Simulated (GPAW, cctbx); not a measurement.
## SnPt3: deformation density and structure factors from DFT

Aim: compute the bonding part of the density of SnPt3, find which reflections carry it, and see how it biases an ordinary refinement.

The structure was built from the Cu3Au structure type, with a starting volume within about 10 % of a database entry's, and then relaxed; it need not be the stable form. All numbers below are calculated.

## 1. Relax the structure

The density hangs on the geometry, so cell and atoms are relaxed first, with the symmetry held. The cutoff is set higher than for the density because stress converges slowly with plane waves.

Settings: GPAW 26.7.0, PBE, 570 eV, 5×5×5 k-points, Fermi–Dirac width 0.1 eV, BFGS to 0.03 eV/Å.

```text
cell
1.0
     4.023013811    0.000000000    0.000000000
     0.000000000    4.023013811    0.000000000
     0.000000000    0.000000000    4.023013811
Sn Pt
1 3
Direct
0.000000000 0.000000000 0.000000000
0.000000000 0.500000000 0.500000000
0.500000000 0.000000000 0.500000000
0.500000000 0.500000000 0.000000000
```

```console
$ OMP_NUM_THREADS=1 mpirun -n 4 gpaw python run.py > gpaw.log
```

```text
BFGS:    0      -24.891228        0.539736
BFGS:    1      -24.902373        0.412197
BFGS:    2      -24.918654        0.015122
cell  4.0560 4.0560 4.0560  90.00 90.00 90.00
volume 66.724 A^3, largest force 0.000 eV/A, largest stress 0.15 GPa
```

After 2 steps the volume has changed by +2.5 % and the energy by -0.027 eV; the largest stress left is 0.15 GPa. It took 33 s on 4 cores of Arm Neoverse N1 (shared host), peak memory 0.74 GiB.

Relaxed structure: Pm-3m (no. 221), a = 4.0560 Å, b = 4.0560 Å, c = 4.0560 Å, α = 90.00°, β = 90.00°, γ = 90.00°.

```csv
atom,mult.,x,y,z
Pt1,3,0,1/2,1/2
Sn1,1,0,0,0
```

## 2. Density and charge transfer

X-rays see the whole electron density, so the PAW density is rebuilt with its core regions. Subtracting spherical free atoms from the same code cancels the cores and leaves the deformation density Δρ, the part due to bonding.

Settings: PBE, 450 eV, 6×6×6 k-points, Fermi–Dirac width 0.1 eV; primitive cell of 4 atoms.

```console
$ OMP_NUM_THREADS=1 mpirun -n 4 gpaw python run.py > gpaw.log
```

```text
|iter:   1|       0s |  -25.738325 | +0.30 |       |
|iter:   2|       1s |  -25.624257 | -2.02 | -1.31 |
|iter:   3|       2s |  -26.972583 | -0.81 | -1.32 |
...
|iter:   8|       6s |  -24.820527c| -5.69 | -3.96 |
|iter:   9|       7s |  -24.820525c| -6.98 | -4.52c|
|iter:  10|       8s |  -24.820524c| -7.71c| -5.10c|
```

```text
grid (40, 40, 40)  electrons 284.000  moved by bonding 0.944 e
deformation density beyond 0.5 A of the nuclei: max 0.162, min -0.176 e/A^3
atom        x       y       z   Voronoi charge  moment
Pt1    0.0000  0.5000  0.5000     -0.048       0.00
Pt2    0.5000  0.0000  0.5000     -0.048       0.00
Pt3    0.5000  0.5000  0.0000     -0.048       0.00
Sn4    0.0000  0.0000  0.0000      0.145       0.00
mean inner potential of superposed free atoms 31.141 V
total magnetic moment 0.000 muB
```

Deformation density in a plane through the shortest contact of the Pt atom at the origin, in 0.01 e/Å³ (clipped at ±99); x from -1.6 to 4.5 Å, y from 2.4 down to -2.4 Å:

```text
  3   2  -1  -3 -10   7  -2   2   2  -2   7 -10  -3  -1   2   3
  1   1   0  -2  -6  -3   0   2   2   0  -3  -6  -2   0   1   1
  0   1   2   3   3   3   2   2   2   2   3   3   3   2   1   0
  1   1   2   2   2   2   2   2   2   2   2   2   2   2   1   1
  2   2   0  -2  -8  -2  -1   2   2  -1  -2  -8  -2   0   2   2
  3   2  -1  -3   .  10  -3   2   2  -3  10   .  -3  -1   2   3
  3   2  -8   .   .   .  -7   2   2  -7   .   .   .  -8   2   3
  3   2  -2  12   .  -3  -1   3   3  -1  -3   .  12  -2   2   3
  2   2  -1  -2  -8  -1   0   2   2   0  -1  -8  -2  -1   2   2
  2   2   2   2   2   2   2   1   1   2   2   2   2   2   2   2
  2   2   2   3   3   3   2   0   0   2   3   3   3   2   2   2
  2   2  -1  -3  -6  -1   1   1   1   1  -1  -6  -3  -1   2   2
  3   2  -2   7 -12  -2  -1   3   3  -1  -2 -12   7  -2   2   3
```

Atoms in or within 0.15 Å of the plane: Pt (0.0, 0.0), Pt (2.9, 0.0) Å. Dots mark points within about 0.45 Å of a nucleus; large values next to them are atomic features.

Pt gains most (-0.05 e) and Sn loses most (+0.14 e), as electronegativity suggests. Along the shortest contact from the Pt atom at the map's origin, Pt–Pt at 2.87 Å, Δρ is +0.04 e/Å³ at the midpoint: little piles up between the atoms, as is usual in a metallic crystal, which this run finds. At the midpoints of other shortest contacts it is +0.03 (Pt–Sn, 2.87 Å) e/Å³. Point values carry grid noise of about 0.01 e/Å³. The run needed 10 iterations, 17 s.

## 3. From the density to structure factors

The Fourier components of Δρ, added to those of the free atoms, give the static X-ray structure factors; the Mott–Bethe relation turns them into the Fourier components V of the potential that fast electrons feel.

```text
static structure factors of the conventional cell: F in electrons, V (Mott-Bethe) in volts
   h  k  l      d  |F| table  |F| free   |F| DFT   change   |V| free  |V| DFT  change %
   0  1  0  4.0560    27.482    27.398    27.446    0.048     0.680    0.626     -7.9
   0  1  1  2.8680    26.537    26.487    26.486   -0.001     0.855    0.855      0.0
   1  1  1  2.3417   235.098   234.973   234.495   -0.478    18.468   18.648      1.0
   0  2  0  2.0280   225.438   225.269   224.801   -0.467    16.592   16.725      0.8
   0  2  1  1.8139    24.322    24.276    24.223   -0.053     0.842    0.854      1.4
   1  2  1  1.6559    23.776    23.725    23.587   -0.138     0.805    0.831      3.2
   0  2  2  1.4340   198.027   197.812   197.856    0.044    12.175   12.169     -0.1
   1  2  2  1.3520    22.446    22.416    22.345   -0.070     0.701    0.710      1.3
   0  3  0  1.3520    22.446    22.416    22.332   -0.084     0.701    0.712      1.5
   0  3  1  1.2826    22.076    22.056    22.054   -0.002     0.672    0.672      0.0
   1  3  1  1.2229   183.729   183.651   183.793    0.141    10.309   10.295     -0.1
   2  2  2  1.1709   179.699   179.667   179.768    0.102     9.825    9.816     -0.1
   0  3  2  1.1249    21.113    21.111    21.110   -0.000     0.599    0.599      0.0
   1  3  2  1.0840    20.829    20.827    20.838    0.011     0.579    0.578     -0.1
```

The largest X-ray change is -0.48 e on 111, 0.2 % of |F|. For electrons V goes as (Z − F)/g², so a change of F counts against Z − F, which is small at low angle and wherever the atoms' terms cancel: |V| of 010 moves by -7.9 % (0.68 to 0.63 V) against +0.2 % in |F|. The tabulated Hartree–Fock atoms differ from the free DFT atoms by up to 0.21 e, so the choice of reference atom matters too.

## 4. How cheap can the run be?

Cutoff and k-mesh: one is changed at a time, to find what the result needs.

```
         run  ΔF 111 (e)  ΔF 020 (e)  ΔF 131 (e)  q(Pt) (e)  moved (e)  time
450 eV 6×6×6      -0.478      -0.467      +0.141     -0.048      0.944  17 s
250 eV 6×6×6      -0.514      -0.491      +0.225     -0.047      1.111  11 s
350 eV 6×6×6      -0.483      -0.471      +0.154     -0.048      0.949  16 s
750 eV 6×6×6      -0.479      -0.467      +0.140     -0.048      0.950  35 s
450 eV 2×2×2      -0.587      -0.523      +0.180     -0.027      1.120  10 s
450 eV 3×3×3      -0.475      -0.479      +0.141     -0.043      0.949  10 s
```

Within 0.01 e of the base on all three: 750 eV 6×6×6. The largest error, 0.109 e, comes with 450 eV 2×2×2. The moved charge is off by up to 19 % among these runs. Times are from shared hosts.

## 5. What a spherical-atom refinement makes of it

Routine crystallography fits spherical atoms. To see the bias, intensities are simulated from tabulated atoms plus the DFT change ΔF, so that bonding alone can misfit (4384 reflections of the full sphere, merged to the counts below, to 0.4 Å, 1.5 % proportional noise plus counting noise, assumed isotropic U as listed, Δρ smeared by the mean U) and refined with cctbx over different ranges.

| range | data | R1 | GooF | U Pt1 (true 0.006) | U Sn1 (true 0.0072) | largest shift (Å) | Δρ max, min (e/Å³) |
| --- | --- | --- | --- | --- | --- | --- | --- |
| all data | 148 | 0.0029 | 0.91 | 0.0060 | 0.0072 | 0.0000 | 0.42, -0.58 |
| low resolution, d > 0.84 | 23 | 0.0021 | 0.80 | 0.0059 | 0.0071 | 0.0000 | 0.13, -0.15 |
| high order, d < 0.75 | 116 | 0.0033 | 0.94 | 0.0060 | 0.0072 | 0.0000 | 0.46, -0.55 |
| occupancies free, d > 0.7 | 36 | 0.0021 | 0.83 | 0.0059 | 0.0071 | 0.0000 | 0.20, -0.17 |

With all data GooF is 0.91, so at this noise the bonding hardly shows; the top residual peak, near noise level, lies 2.03 Å from Pt and 2.03 Å from Pt. No U is off by more than 3 s.u. at low resolution. Symmetry fixes every coordinate, so the shifts are zero by construction. With Pt1 held at 1 and the scale free, the other occupancies refine to Sn1 1.000(0.002), within three s.u. of full.

## 6. Answer

Bonding moves 0.94 e in the primitive cell of SnPt3 and changes the structure factors of the conventional cell in the table above by at most 0.48 e (111, 0.2 %), and among reflections above 2 % of the strongest by up to 0.6 % (121). The shortest bond, Pt–Pt, has Δρ = +0.04 e/Å³ at its midpoint, with no localised bond charge. Within 0.01 e of the base on all three: 750 eV 6×6×6. The largest error, 0.109 e, comes with 450 eV 2×2×2. The moved charge is off by up to 19 % among these runs. With all data GooF is 0.91, so at this noise the bonding hardly shows. Limits: static density, frozen cores, no spin–orbit coupling.

[Outputs are excerpts: Python notices, other lines and further rows are left out; steps that failed or that the build refused (PBEsol, TPSS) are not shown.]

[Logs are printed without paths, hosts, clocks, repeated set-up lines and the standing remarks that a program may print on its own settings, such as how far it seeks lower states.]
